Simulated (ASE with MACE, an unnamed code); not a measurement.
# Which site? As in place of Si in Σ13 (510)[001] symmetric tilt boundary in Si with 11 % As, 0 of 8 solute atoms at the boundaries (76 atoms), part 2 of 3

Aim: make As in place of Si at several sites of Σ13 (510)[001] symmetric tilt boundary in Si with 11 % As, 0 of 8 solute atoms at the boundaries (76 atoms), relax each, and compare their energies.

unnamed code; Kohn-Sham DFT, PBE, PAW (set soft_2), plane waves.

The cell: 68 Si and 8 As. The cell is under 6 Å thick along one periodic direction.

So far. Step 2 (Single point at the start): The r.m.s. force at the start is 0.23 eV/Å. Step 3 (Relaxation): The relaxation converged after 11 steps, 2.03 eV below its start, with a largest force component of 0.025 eV/Å.

## 4. Single point at the relaxed geometry

The electronic structure is read at the final geometry, in a run of its own.

Contents of input.yaml:

```yaml
crystal:
  lattice:
    - [5.48048, 0.0, 0.0]
    - [0.0, 13.97255, 0.0]
    - [0.0, 0.0, 20.94568]
  atoms:
    - { symbol: Si, position: [0.85993, 0.35041, 0.97656] }
    - { symbol: Si, position: [0.69198, 0.08502, 0.02172] }
    - { symbol: Si, position: [0.56472, 0.58258, 0.02161] }
    - { symbol: Si, position: [0.389, 0.85244, 0.97662] }
    - { symbol: Si, position: [0.08033, 0.72758, 0.99731] }
    - { symbol: Si, position: [0.71065, 0.44041, 0.06419] }
    [... 64 atom lines left out ...]
    - { symbol: Si, position: [0.51243, 0.96198, 0.56205] }
    - { symbol: Si, position: [0.22906, 0.65498, 0.52988] }
    - { symbol: Si, position: [0.00583, 0.1558, 0.53215] }
    - { symbol: Si, position: [0.73176, 0.46142, 0.56204] }
    - { symbol: Si, position: [0.48736, 0.33798, 0.51854] }
    - { symbol: Si, position: [0.74637, 0.83508, 0.5174] }
kpoints:
  mp_grid: { grid: [2, 1, 1] }
hamiltonian:
  xc: pbe
scf:
  occupations: { method: fermi_dirac, width: 0.025 }
output:
  forces: true
  stress: true
  populations: true
  dos:
    method: { smearing: { sigma: 0.08 } }
    de: 0.1
    projected:
      site_lists:
        As: [As]
        Si: [Si]
        lower_grain: [0, 1, 2, 3, 4, 5, 6, 7, 8, 9, 10, 11, 12, 13, 14, 15, 16, 17, 18, 19, 20, 21, 22, 23, 24, 25, 26, 27, 28, 29, 30, 31, 32, 33, 34, 35, 36, 37, 38, 39]
        upper_grain: [40, 41, 42, 43, 44, 45, 46, 47, 48, 49, 50, 51, 52, 53, 54, 55, 56, 57, 58, 59, 60, 61, 62, 63, 64, 65, 66, 67, 68, 69, 70, 71, 72, 73, 74, 75]
  eigenvalues: true
  write_density: true
  write_potential: true
  volumetric_format: npy
```

Command:

```console
> dft run input.yaml --threads 6 --pin off --max-ram 102400MiB --backend cuda --events-out ev --progress --plain --runs-dir out
```

Numbers of over 12 decimals in the logs are rounded to 6 here.

What it wrote:

```text
[...]
GPU FFT provider: cuFFT
GPU libraries: cuBLAS 13.8.2, cuFFT 12.4.0, cuSOLVER 12.3.4
Crystal: 76 atoms, lattice volume = 1603.942 Å³
Basis set: ecut = 420 eV, 31311 PW (Γ), exchange–correlation on 80×192×288 points (8 copies of the dense FFT grid, shifted against one another)
Bands: 272, of which v1, the nominal top of the filled ones, is band 196 counted from 1 (195 counted from 0)
Symmetry: 1 space group operations
[...]
k-points: 2
[...]
GPU buffer pool allocated for 552960 grid points (all kernels)
[...]
SCF iter   1: F=—  HF=-82070.930808 eV  |F-HF|=—  |Δ(HF+E_count)|=         —  Δρ=3.73e-3  dr2=1.28e0  ethr=1.77e-3  ⟨swp⟩=6.5  Hψ=2374  notcnv=0  defer=70
[...]
SCF iter   8: F=-82070.769865 eV  HF=-82070.769865 eV  |F-HF|=1.66e-8  |Δ(HF+E_count)|=   7.89e-7  Δρ=1.42e-6  dr2=9.24e-8  ethr=2.55e-11  ⟨swp⟩=18.0  Hψ=5449  notcnv=0
SCF 1 converged in 8 iterations: F = -82070.769865 eV  dr2 = 9.24e-8
[...]
SCF converged after 8 iterations
Free energy (F): -82070.769865 eV
[...]
Internal energy: -82070.765840 eV  (E = F + TS)
E sigma→0 (E₀):  -82070.767853 eV
Entropy (-TS):   -0.004025 eV (-0.053 meV/atom)
Fermi energy:    6.533143 eV
[...]
--- Forces (eV/Å), atoms counted from 1 ---
  atom   1  Si    -0.00260001    -0.00624471     0.00216555
  atom   2  Si    -0.00139021     0.00532316     0.00214958
  atom   3  Si     0.00263300    -0.00055294     0.00074198
  atom   4  Si     0.00395991     0.00059900     0.00838960
  atom   5  Si    -0.00785531     0.01752771     0.01479755
  atom   6  Si    -0.00588770    -0.01044843    -0.01114192
  atom   7  Si    -0.00494497    -0.00115601    -0.00823168
  atom   8  Si     0.01155639     0.02531339     0.01319411
  atom   9  Si     0.00337569     0.01391249    -0.00244583
  atom  10  Si     0.00118556     0.00488328    -0.00387701
  atom  11  Si     0.00054564     0.00062763    -0.00893794
  atom  12  Si     0.00704698     0.00892386    -0.00428813
  atom  13  As     0.00224903     0.00115420     0.00003400
  atom  14  Si    -0.00175478     0.00292641     0.00392324
[...]
atom  75  Si    -0.00761655     0.00642989     0.01240061
  atom  76  Si     0.00469603     0.01575297    -0.00611601
  max |Σ_I F_I| component: 4.04e-5 eV/Å
--- Stress (GPa, compression-positive) ---
       -1.356161      -0.062791      -0.083687
       -0.062791      -1.675263      -0.660575
       -0.083687      -0.660575       0.946312
  P = ⅓ Tr σ = -0.6950 GPa (-6.950 kbar)
--- Band table (eV) ---
[...]
--- Löwdin populations: 76 sites ---
  site symbol       q [e]
     0     Si      3.9802
     1     Si      4.1549
     2     Si      4.1587
[...]
75     Si      3.9837
  spilling = 0.008530 (of n_electrons = 392.000000)
```

Run time: 4.2 s. Hardware: 1 × NVIDIA H100 80GB HBM3 with 6 threads of AMD EPYC 7R13 (Zen 3), shared host; peak memory 1.5 GiB.

That memory is the host's; the program planned 9 GiB on the GPU.

Numbers from this run:

| Quantity | Value |
| --- | --- |
| free energy | -82070.7699 eV |
| free energy per atom | -1079.8786 eV/atom |
| SCF cycles | 8 |
| pressure | -0.695 GPa |
| r.m.s. force component | 0.00699 eV/Å |
| longest force | 0.03176 eV/Å |
| Fermi energy | 6.533 eV |
| gap (highest filled to lowest empty level) | 0.2102 eV |
| spilling of the projection | 0.00853 |

Löwdin charges by element and coordination (they lack the spilled electrons, 0.044 e an atom on average):

```tsv
element	coordination	atoms	mean charge (e)	spread	least	most
As	all	8	0.0576	0.0321	0.0199	0.0996
Si	all	68	0.0424	0.0763	-0.162	0.207
Si	3	8	-0.120	0.0528	-0.162	-0.0026
Si	4	60	0.0641	0.0472	0.0079	0.207
```

By region:

```tsv
region	atoms	mean length of the force (eV/Å)
lower grain	40	0.012
upper grain	36	0.009
```

Density of states as counts of states in windows of 1 eV (from the Fermi level), total and the larger projections:

```tsv
from (eV)	to (eV)	total	Si p	lower grain	upper grain	Si s	As p
-14	-13	5.0	0.8	3.0	2.0	0.9	0.1
-13	-12	9.0	1.7	7.0	2.0	2.1	0.2
-12	-11	7.9	1.5	4.0	3.9	4.8	0.2
-11	-10	20.6	5.3	9.3	11.2	14.1	0.5
-10	-9	20.5	5.8	10.2	10.2	13.3	0.8
-9	-8	18.0	6.0	9.5	8.4	10.5	0.9
-8	-7	22.9	8.9	12.0	10.7	11.6	1.8
-7	-6	21.7	10.2	10.9	10.7	9.4	1.7
-6	-5	14.6	7.8	7.6	6.8	4.5	2.0
-5	-4	34.6	22.5	19.5	14.8	4.5	7.1
-4	-3	45.9	36.4	22.8	22.7	3.4	5.5
-3	-2	39.3	33.4	20.1	18.7	2.1	3.1
-2	-1	34.5	29.9	17.1	16.7	1.9	1.8
-1	0	17.6	13.5	11.5	5.4	2.3	0.9
0	1	17.1	9.5	8.8	6.7	3.1	1.7
1	2	40.5	21.9	19.9	15.5	9.0	3.7
2	3	55.2	31.8	22.7	22.2	8.6	4.3
```

The curve was stored every 0.10 eV, coarse against its broadening of 0.08 eV, so these counts are rough.

The stored curve holds about 312 of the 392 electrons; the rest, give or take the few that broadening carries across the Fermi level, lie in deeper levels below its range.

The levels nearest the highest filled one (over half full), pooled over k-points and spins:

```tsv
level less the highest filled one (eV)	occupation
-0.284	2
-0.185	2
-0.164	2
-0.0956	2.00
-0.0866	2.00
0	1.97
0.210	0.03
0.360	0
0.463	0
0.501	0
0.555	0
0.669	0
```

Planar average of the electrostatic potential energy along the normal, with the Fermi level as zero, after a running mean with a triangular window 4 Å wide at its base:

```tsv
height (Å)	potential energy (eV)
0.0	-4.26
0.6	-3.91
1.2	-3.79
1.7	-3.89
2.3	-4.06
2.9	-4.23
3.6	-4.53
4.2	-4.57
4.8	-4.41
5.4	-4.02
6.0	-3.76
6.5	-3.84
7.1	-4.04
7.7	-4.20
8.3	-4.14
8.9	-4.09
9.5	-4.31
10.0	-4.64
10.8	-4.97
11.3	-5.02
11.9	-4.97
12.5	-4.99
13.1	-4.94
13.7	-4.83
14.3	-4.64
14.8	-4.53
15.4	-4.52
16.0	-4.67
16.6	-4.87
17.2	-4.96
17.9	-4.98
18.5	-4.91
19.1	-4.91
19.6	-4.91
20.2	-4.70
20.8	-4.35
```

Electrostatic potential energy in the cb plane at fractional x = 0.001, with atoms of Si and As within 0.2 Å of it. With pseudopotentials it is smooth inside the atoms' cores, unlike the true potential.

Ten even steps from '0' (-45 eV) to '9' (10 eV), each cell a mean:
```
99999999875568999999998889999999999998510268
99999999730016899999999999999999999999877899
99999999840027899999999875579999999999999999
99999989987788999999999730048999988899999999
89999989999999999999999863368998621368999999
36899999999999987788999988899998400048999999
03799999999999867876899999999999743479999999
57899999999999769986899999999999998999999876
99999999999999876767999999988889999999998689
99999987778999999899999999754689999999998689
99999768976899999999998888743589999999999866
99999769976899999999852247887899999999999999
99999876678999999999720016899999999988999999
99999999999999999999863358999999998643589999
89999999999998889999998889999999997200168999
79999999999973126899999988899999998521479999
89999999999850004899999998999999999888899999
89999999999975347899999999999999999999999998
78887789999999899999999999999877899999999997
88851026899999999998889999997300379999999998
99840015899999999974236899997200279999999999
99975468999999999851004899998755789999999999
99999999999999999975347899999999999999755689
99999999999999999999888899999999999998300168
```
Columns run along c (16.0 Å, from fractional 0.00 to 0.76 of the cell; values clipped at the 3rd and 97th percentile), rows up along b (14.0 Å). Atoms in or near the plane, at fractional coordinates: Si at (0.09, 0.15), As at (0.14, 0.53), Si at (0.19, 0.92), Si at (0.25, 0.31), As at (0.30, 0.69), Si at (0.40, 0.48), As at (0.75, 0.62), Si at (0.69, 0.00), Si at (0.64, 0.38), Si at (0.59, 0.77), Si at (0.53, 0.16).

Valence density in the cb plane at fractional x = 0.001, with atoms of Si and As within 0.2 Å of it. It is the smooth field of the valence electrons, not physical close to the nuclei.

Values in units of 1e0 e/Å³, 13 rows by 16 columns, each cell a mean:
```
0.2 0.1 0.1 0.2 0.2 0.1 0.0 0.0 0.2 0.3 0.3 0.1 0.1 0.2 0.2 0.1
0.2 0.0 0.1 0.2 0.3 0.3 0.1 0.1 0.2 0.1 0.1 0.2 0.3 0.3 0.1 0.0
0.2 0.2 0.1 0.3 0.4 0.3 0.3 0.3 0.3 0.1 0.0 0.1 0.3 0.3 0.2 0.2
0.6 7.7 0.5 0.1 0.1 0.1 0.2 0.3 0.3 0.1 0.2 0.2 0.1 0.1 0.1 0.4
0.5 5.9 0.4 0.1 0.1 0.3 0.2 0.1 0.1 0.2 6.7 3.3 0.1 0.0 0.1 0.2
0.1 0.1 0.1 0.2 0.3 0.4 0.2 0.0 0.0 0.2 3.2 1.7 0.1 0.1 0.2 0.1
0.0 0.0 0.2 0.2 0.4 0.2 0.1 0.1 0.1 0.2 0.1 0.1 0.2 0.3 0.3 0.1
0.2 0.1 0.2 0.3 0.3 0.1 0.1 0.2 0.3 0.3 0.1 0.0 0.1 0.3 0.4 0.3
0.3 0.3 0.1 0.2 0.3 0.1 0.0 0.2 0.3 0.3 0.1 0.1 0.2 0.1 0.2 0.4
0.3 0.2 0.1 0.1 0.1 0.1 0.2 0.2 0.1 0.1 0.2 0.3 0.3 0.1 0.1 0.3
0.1 0.2 0.2 0.1 0.1 0.2 0.3 0.3 0.1 0.0 0.2 0.3 0.3 0.1 0.2 0.3
0.1 0.2 0.3 0.3 0.1 0.2 0.3 0.3 0.1 0.1 0.2 0.1 0.1 0.2 0.3 0.3
0.1 0.2 0.3 0.3 0.1 0.1 0.1 0.1 0.2 0.3 0.3 0.1 0.0 0.1 0.3 0.3
```
Columns run along c (16.0 Å, from fractional 0.24 to 1.00 of the cell), rows up along b (14.0 Å). Atoms in or near the plane, at fractional coordinates: Si at (0.25, 0.31), As at (0.30, 0.69), Si at (0.40, 0.48), Si at (0.94, 0.09), Si at (0.90, 0.46), Si at (0.85, 0.85), Si at (0.80, 0.23), As at (0.75, 0.62), Si at (0.69, 0.00), Si at (0.64, 0.38), Si at (0.59, 0.77), Si at (0.53, 0.16).

Filled and empty levels are parted by 0.210 eV on the run's k-points; the mesh holds the band edges only if they fold onto it, so the gap at this level can be narrower or closed, while semilocal functionals tend to narrow gaps against experiment. Mean Löwdin charges: As +0.06, Si +0.04 e (they miss 0.85 % of the electrons, so they add up to more than the cell's charge). Charges this small depend on the projection, at times even in sign. Within 0.4 eV of the Fermi level the largest share is Si p (70 % of the projected weight).

## 5. As on a site of Si, site Si40

The site has 3 bonded neighbours (Si3) at 2.34 Å on average, by cutoffs that count no bonds between two metal atoms or like ions, in the lower grain. The change is made in the relaxed cell and the atoms are relaxed again, with spin allowed.

Contents of input.yaml:

```yaml
crystal:
  lattice:
    - [5.48048, 0.0, 0.0]
    - [0.0, 13.97255, 0.0]
    - [0.0, 0.0, 20.94568]
  atoms:
    [... atom lines 1 to 36 left out ...]
    - { symbol: Si, position: [0.07649, 0.83973, 0.44397] }
    - { symbol: Si, position: [0.88688, 0.56969, 0.48421] }
    - { symbol: Si, position: [0.35486, 0.07382, 0.487] }
    - { symbol: As, position: [0.18697, 0.33719, 0.43952], spin: 0.6 }
    - { symbol: Si, position: [0.2546, 0.58643, 0.94496] }
    - { symbol: Si, position: [0.99288, 0.08522, 0.94278] }
    - { symbol: Si, position: [0.51317, 0.26894, 0.93026] }
    [... atom lines 44 to 76 left out ...]
magnetization:
  spin_polarized: true
kpoints:
  mp_grid: { grid: [2, 1, 1] }
hamiltonian:
  xc: pbe
scf:
  occupations: { method: fermi_dirac, width: 0.025 }
  lower_state_search: "off"
output:
  forces: true
  eigenvalues: true
relax:
  f_tol: 0.05
  max_steps: 90
```

What it wrote:

```text
[...]
GPU FFT provider: cuFFT
GPU libraries: cuBLAS 13.8.2, cuFFT 12.4.0, cuSOLVER 12.3.4
Crystal: 76 atoms, lattice volume = 1603.942 Å³
Basis set: ecut = 420 eV, 31311 PW (Γ), exchange–correlation on 80×192×288 points (8 copies of the dense FFT grid, shifted against one another)
Bands: 279, of which v1, the nominal top of the filled ones, is band 202 counted from 1 (201 counted from 0)
Symmetry: 1 space group operations
[...]
k-points: 2
[...]
Starting moments: Σ|m| = 2.4 μB on 4 of 76 sites
[...]
GPU buffer pool allocated for 552960 grid points (all kernels)
[...]
SCF iter   1: F=—  HF=-86299.831396 eV  |F-HF|=—  |Δ(HF+E_count)|=         —  Δρ=2.20e-2 (↑2.17e-2 ↓2.20e-2)  dr2=4.34e1  dr2_m=5.42e-1  M=0.010 μB ∫|m|=0.526 μB  β_m=0.30  ethr=3.10e-3  ⟨swp⟩=6.0  Hψ=4862  notcnv=0  defer=114
[...]
spin=Collinear: Resta preconditioning applied to the charge; magnetization (m = ρ↑ − ρ↓) channel mixes plain (no charge-response kernel on spin).
SCF iter   2: F=—  HF=-86295.471833 eV  |F-HF|=—  |Δ(HF+E_count)|=    4.36e0  Δρ=1.62e-2 (↑1.60e-2 ↓1.62e-2)  dr2=1.79e1  dr2_m=2.71e-1  M=0.011 μB ∫|m|=0.410 μB  β_m=0.30  ethr=3.10e-3  ⟨swp⟩=2.2  Hψ=1295  notcnv=0  defer=220
[...]
SCF iter   7: F=—  HF=-86291.899672 eV  |F-HF|=—  |Δ(HF+E_count)|=   1.69e-2  Δρ=8.51e-4 (↑8.28e-4 ↓8.51e-4)  dr2=7.80e-3  dr2_m=8.98e-3  M=0.002 μB ∫|m|=0.126 μB  β_m=0.30  ethr=1.31e-5  ⟨swp⟩=2.0  Hψ=1131  notcnv=0  defer=256
[...]
spin-set hold released at iteration 7 (site moments contracting): the magnetisation degrees of freedom join the quasi-Newton model from the next iteration; the mixer history was flushed
SCF iter   8: F=—  HF=-86291.904646 eV  |F-HF|=—  |Δ(HF+E_count)|=   4.97e-3  Δρ=6.17e-4 (↑6.02e-4 ↓6.17e-4)  dr2=3.85e-3  dr2_m=4.63e-3  M=0.002 μB ∫|m|=0.101 μB  β_m=0.65  ethr=1.93e-6  ⟨swp⟩=2.0  Hψ=918  notcnv=0  defer=256
[...]
SCF iter  13: F=-86291.913812 eV  HF=-86291.913822 eV  |F-HF|=1.03e-5  |Δ(HF+E_count)|=   4.05e-6  Δρ=4.47e-6 (↑4.31e-6 ↓4.47e-6)  dr2=1.26e-5  dr2_m=1.03e-7  M=0.000 μB ∫|m|=0.001 μB  ethr=1.55e-8  ⟨swp⟩=13.0  Hψ=6598  notcnv=0
WARN: the starting moments were not kept: the SCF closed with an absolute magnetisation of 1.0e-3 μB, where they sum to 2.4 μB in size (4 sites). That is at most 0.1 of that sum. Measured as dr2_m measures the in/out step, that magnetisation stands 1.4e-8 eV from none, [...]
SCF 1 converged in 13 iterations: F = -86291.913812 eV  dr2 = 1.26e-5
[...]
relax step   1: F+E_penalty+E_count = -86291.91381177 eV  Δ(F+E_penalty+E_count) = +0.000e0 eV  max|allowed force component| = 4.759e-1 eV/Å  Δτ_max = 0.0000 Å  (13 SCF iters, dr2 threshold 6.25e-5 eV, accepted)
[...]
relax step   2: F+E_penalty+E_count = -86292.02067008 eV  Δ(F+E_penalty+E_count) = -1.069e-1 eV  max|allowed force component| = 1.705e-1 eV/Å  Δτ_max = 0.1102 Å  (8 SCF iters, dr2 threshold 1.42e-5 eV, accepted)
[...]
relax step   3: F+E_penalty+E_count = -86292.03347475 eV  Δ(F+E_penalty+E_count) = -1.280e-2 eV  max|allowed force component| = 4.755e-2 eV/Å  Δτ_max = 0.0379 Å  (9 SCF iters, accepted)
SCF converged after 9 iterations
Magnetization: 0.0000 μB (201.5000 up, 201.5000 down)
Absolute magnetization: 0.0000 μB (∫|ρ↑−ρ↓|, with the PAW one-centre terms)
[...]
Per-site moments (μB) at R_I (Å): [(2.619315888315931e-8, 0.976563), (8.352976573532787e-8, 0.955510), (-3.1735492335221927e-9, 0.956196), (-2.7322136749255638e-8, 0.975868), (-1.7446350269810456e-8, 0.994076), [...]
Free energy (F): -86292.033475 eV
[...]
Internal energy: -86292.030924 eV  (E = F + TS)
E sigma→0 (E₀):  -86292.032200 eV
Entropy (-TS):   -0.002550 eV (-0.034 meV/atom)
Fermi energy:    6.745310 eV
[...]
--- Forces (eV/Å), atoms counted from 1 ---
  atom   1  Si     0.00018005     0.00679947     0.00043429
  atom   2  Si    -0.00101868     0.00525751    -0.00646077
  atom   3  Si     0.00751582     0.00105562    -0.00484985
  atom   4  Si    -0.00051892     0.00393068     0.00122259
  atom   5  Si    -0.00799550     0.00972059     0.00799750
  atom   6  Si     0.00461327     0.00517389     0.01095477
  atom   7  Si    -0.00289214    -0.00565039     0.00195224
  atom   8  Si     0.01025070     0.01130672     0.00879785
  atom   9  Si    -0.00230625    -0.01079147     0.00571108
  atom  10  Si     0.00046703     0.00536835     0.00081587
  atom  11  Si     0.00330865     0.00578955    -0.00142218
  atom  12  Si    -0.00490297    -0.00040544     0.00140641
  atom  13  As     0.00361740    -0.00071262     0.00293645
  atom  14  Si    -0.00257182    -0.01117000     0.00842607
[...]
atom  75  Si     0.00796598    -0.02074862    -0.00161504
  atom  76  Si     0.00369831    -0.00306436     0.01525142
  max |Σ_I F_I| component: 2.06e-5 eV/Å
--- Band table (eV) ---
[...]
--- Relaxed structure (3 steps of the walk, 3 accepted, 0 SCFs on fresh bases) ---
  F+E_penalty+E_count = -86292.03347475 eV   max|allowed force component| = 4.755e-2 eV/Å
  atoms:
    - { symbol: Si, position: [0.860675, 0.350386, 0.976524] }
    - { symbol: Si, position: [0.691944, 0.084907, 0.021781] }
    - { symbol: Si, position: [0.569684, 0.583304, 0.021539] }
    - { symbol: Si, position: [0.389935, 0.852369, 0.976787] }
[...]
- { symbol: Si, position: [0.745739, 0.834284, 0.517564] }
```

Run time: 11 s. Hardware: 1 × NVIDIA H100 80GB HBM3 with 6 threads; peak memory 1.4 GiB; 22 s of CPU time.

That memory is the host's; the program planned 15.5 GiB on the GPU.

The program notes that starting moments were not kept. Further notices: filled band counts differ across k points.

The relaxation converged after 3 steps, 0.120 eV below its start, with a largest force component of 0.048 eV/Å.

The surroundings of the As atom, after relaxation, nearest first, numbered as they follow in the input and with coordinates relative to it.

```tsv
atom	x	y	z	distance (Å)	bonds
As40	0.00	0.00	0.00	0.00	3
Si33	-0.91	2.00	-0.90	2.38	4
Si75	1.64	-0.05	1.74	2.39	4
Si31	1.75	-0.96	-1.36	2.42	4
Si34	2.59	-1.99	0.65	3.33	4
Si26	-2.31	0.69	-2.33	3.35	4
Si68	0.23	-1.01	3.31	3.46	4
Si73	-1.02	-2.61	2.04	3.47	4
Si34	-2.89	-1.99	0.65	3.57	4
Si28	0.37	-2.09	-2.96	3.65	4
```

The column of bonds counts only the pairs Si-Si within 2.73 Å, Si-As within 2.88 Å, As-As within 2.98 Å; other neighbours, such as metal atoms beside each other in a compound, aren't counted, and periodic images can show an atom twice.

The largest move is 0.11 Å, by Si32.

## 6. As on a site of Si, site Si24

The site has 4 bonded neighbours (Si2As2) at 2.41 Å on average, in the lower grain. 

Input and log are left out; they have the form of those shown for this kind of step.

Run time: 25 s. Hardware: 1 × NVIDIA H100 80GB HBM3 with 6 threads of AMD EPYC 7R13 (Zen 3), shared host; peak memory 1.4 GiB; 57 s of CPU time.

That memory is the host's; the program planned 15.5 GiB on the GPU.

The relaxation converged after 8 steps, 0.334 eV below its start, with a largest force component of 0.033 eV/Å.

## 7. As on a site of Si, site Si70

The site has 4 bonded neighbours (Si4) at 2.39 Å on average, in the upper grain. 

Input and log are left out; they have the form of those shown for this kind of step.

Run time: 31 s. Hardware: 1 × NVIDIA H100 80GB HBM3 with 6 threads of AMD EPYC 7R13 (Zen 3), shared host; peak memory 1.4 GiB.

That memory is the host's; the program planned 15.5 GiB on the GPU.

The relaxation converged after 10 steps, 0.638 eV below its start, with a largest force component of 0.035 eV/Å.

Local excerpt of 10 atoms (numbers count through the whole input) about the As atom, after relaxation; x, y, z are measured from there.

```tsv
atom	x	y	z	distance (Å)	bonds
As70	0.00	0.00	0.00	0.00	3
Si61	1.17	-1.17	1.74	2.40	4
Si71	-1.46	-1.64	-1.01	2.41	4
Si63	-1.57	1.41	1.21	2.43	4
Si73	1.74	1.62	-2.45	3.41	4
Si39	-2.12	-0.13	-2.76	3.48	4
Si34	-0.48	1.57	-3.14	3.55	4
Si68	2.62	2.57	-0.41	3.69	4
Si62	-0.16	3.09	2.17	3.78	4
Si64	2.59	-2.70	0.59	3.79	4
```

The column of bonds counts only the pairs Si-Si within 2.77 Å, Si-As within 2.88 Å, As-As within 2.98 Å; other neighbours, such as metal atoms beside each other in a compound, aren't counted, and periodic images can show an atom twice.

The largest move is 1.07 Å, by Si73.

## 8. As on a site of Si, site Si43

The site has 4 bonded neighbours (Si4) at 2.41 Å on average, in the upper grain. 

Input and log are left out; they have the form of those shown for this kind of step.

Run time: 19 s. Hardware: 1 × NVIDIA H100 80GB HBM3 with 6 threads of AMD EPYC 7R13 (Zen 3), shared host; peak memory 1.4 GiB.

That memory is the host's; the program planned 15.5 GiB on the GPU.

The relaxation converged after 8 steps, 0.262 eV below its start, with a largest force component of 0.035 eV/Å.

## 9. As on a site of Si, site Si53

The site has 4 bonded neighbours (Si4) at 2.38 Å on average, in the upper grain. 

Input and log are left out; they have the form of those shown for this kind of step.

Run time: 14 s. Hardware: 1 × NVIDIA H100 80GB HBM3 with 6 threads of AMD EPYC 7R13 (Zen 3), shared host; peak memory 1.4 GiB.

That memory is the host's; the program planned 15.5 GiB on the GPU.

The relaxation converged after 4 steps, 0.175 eV below its start, with a largest force component of 0.029 eV/Å.

[end of part 2 of 3]

[Logs are printed without paths, hosts, clocks, repeated set-up lines and the standing remarks that a program may print on its own settings, such as how far it seeks lower states.]

[Hosts, paths, dates, database ids (printed as entryN), source tags and the programs' standing remarks are cut or masked in the printed files.]
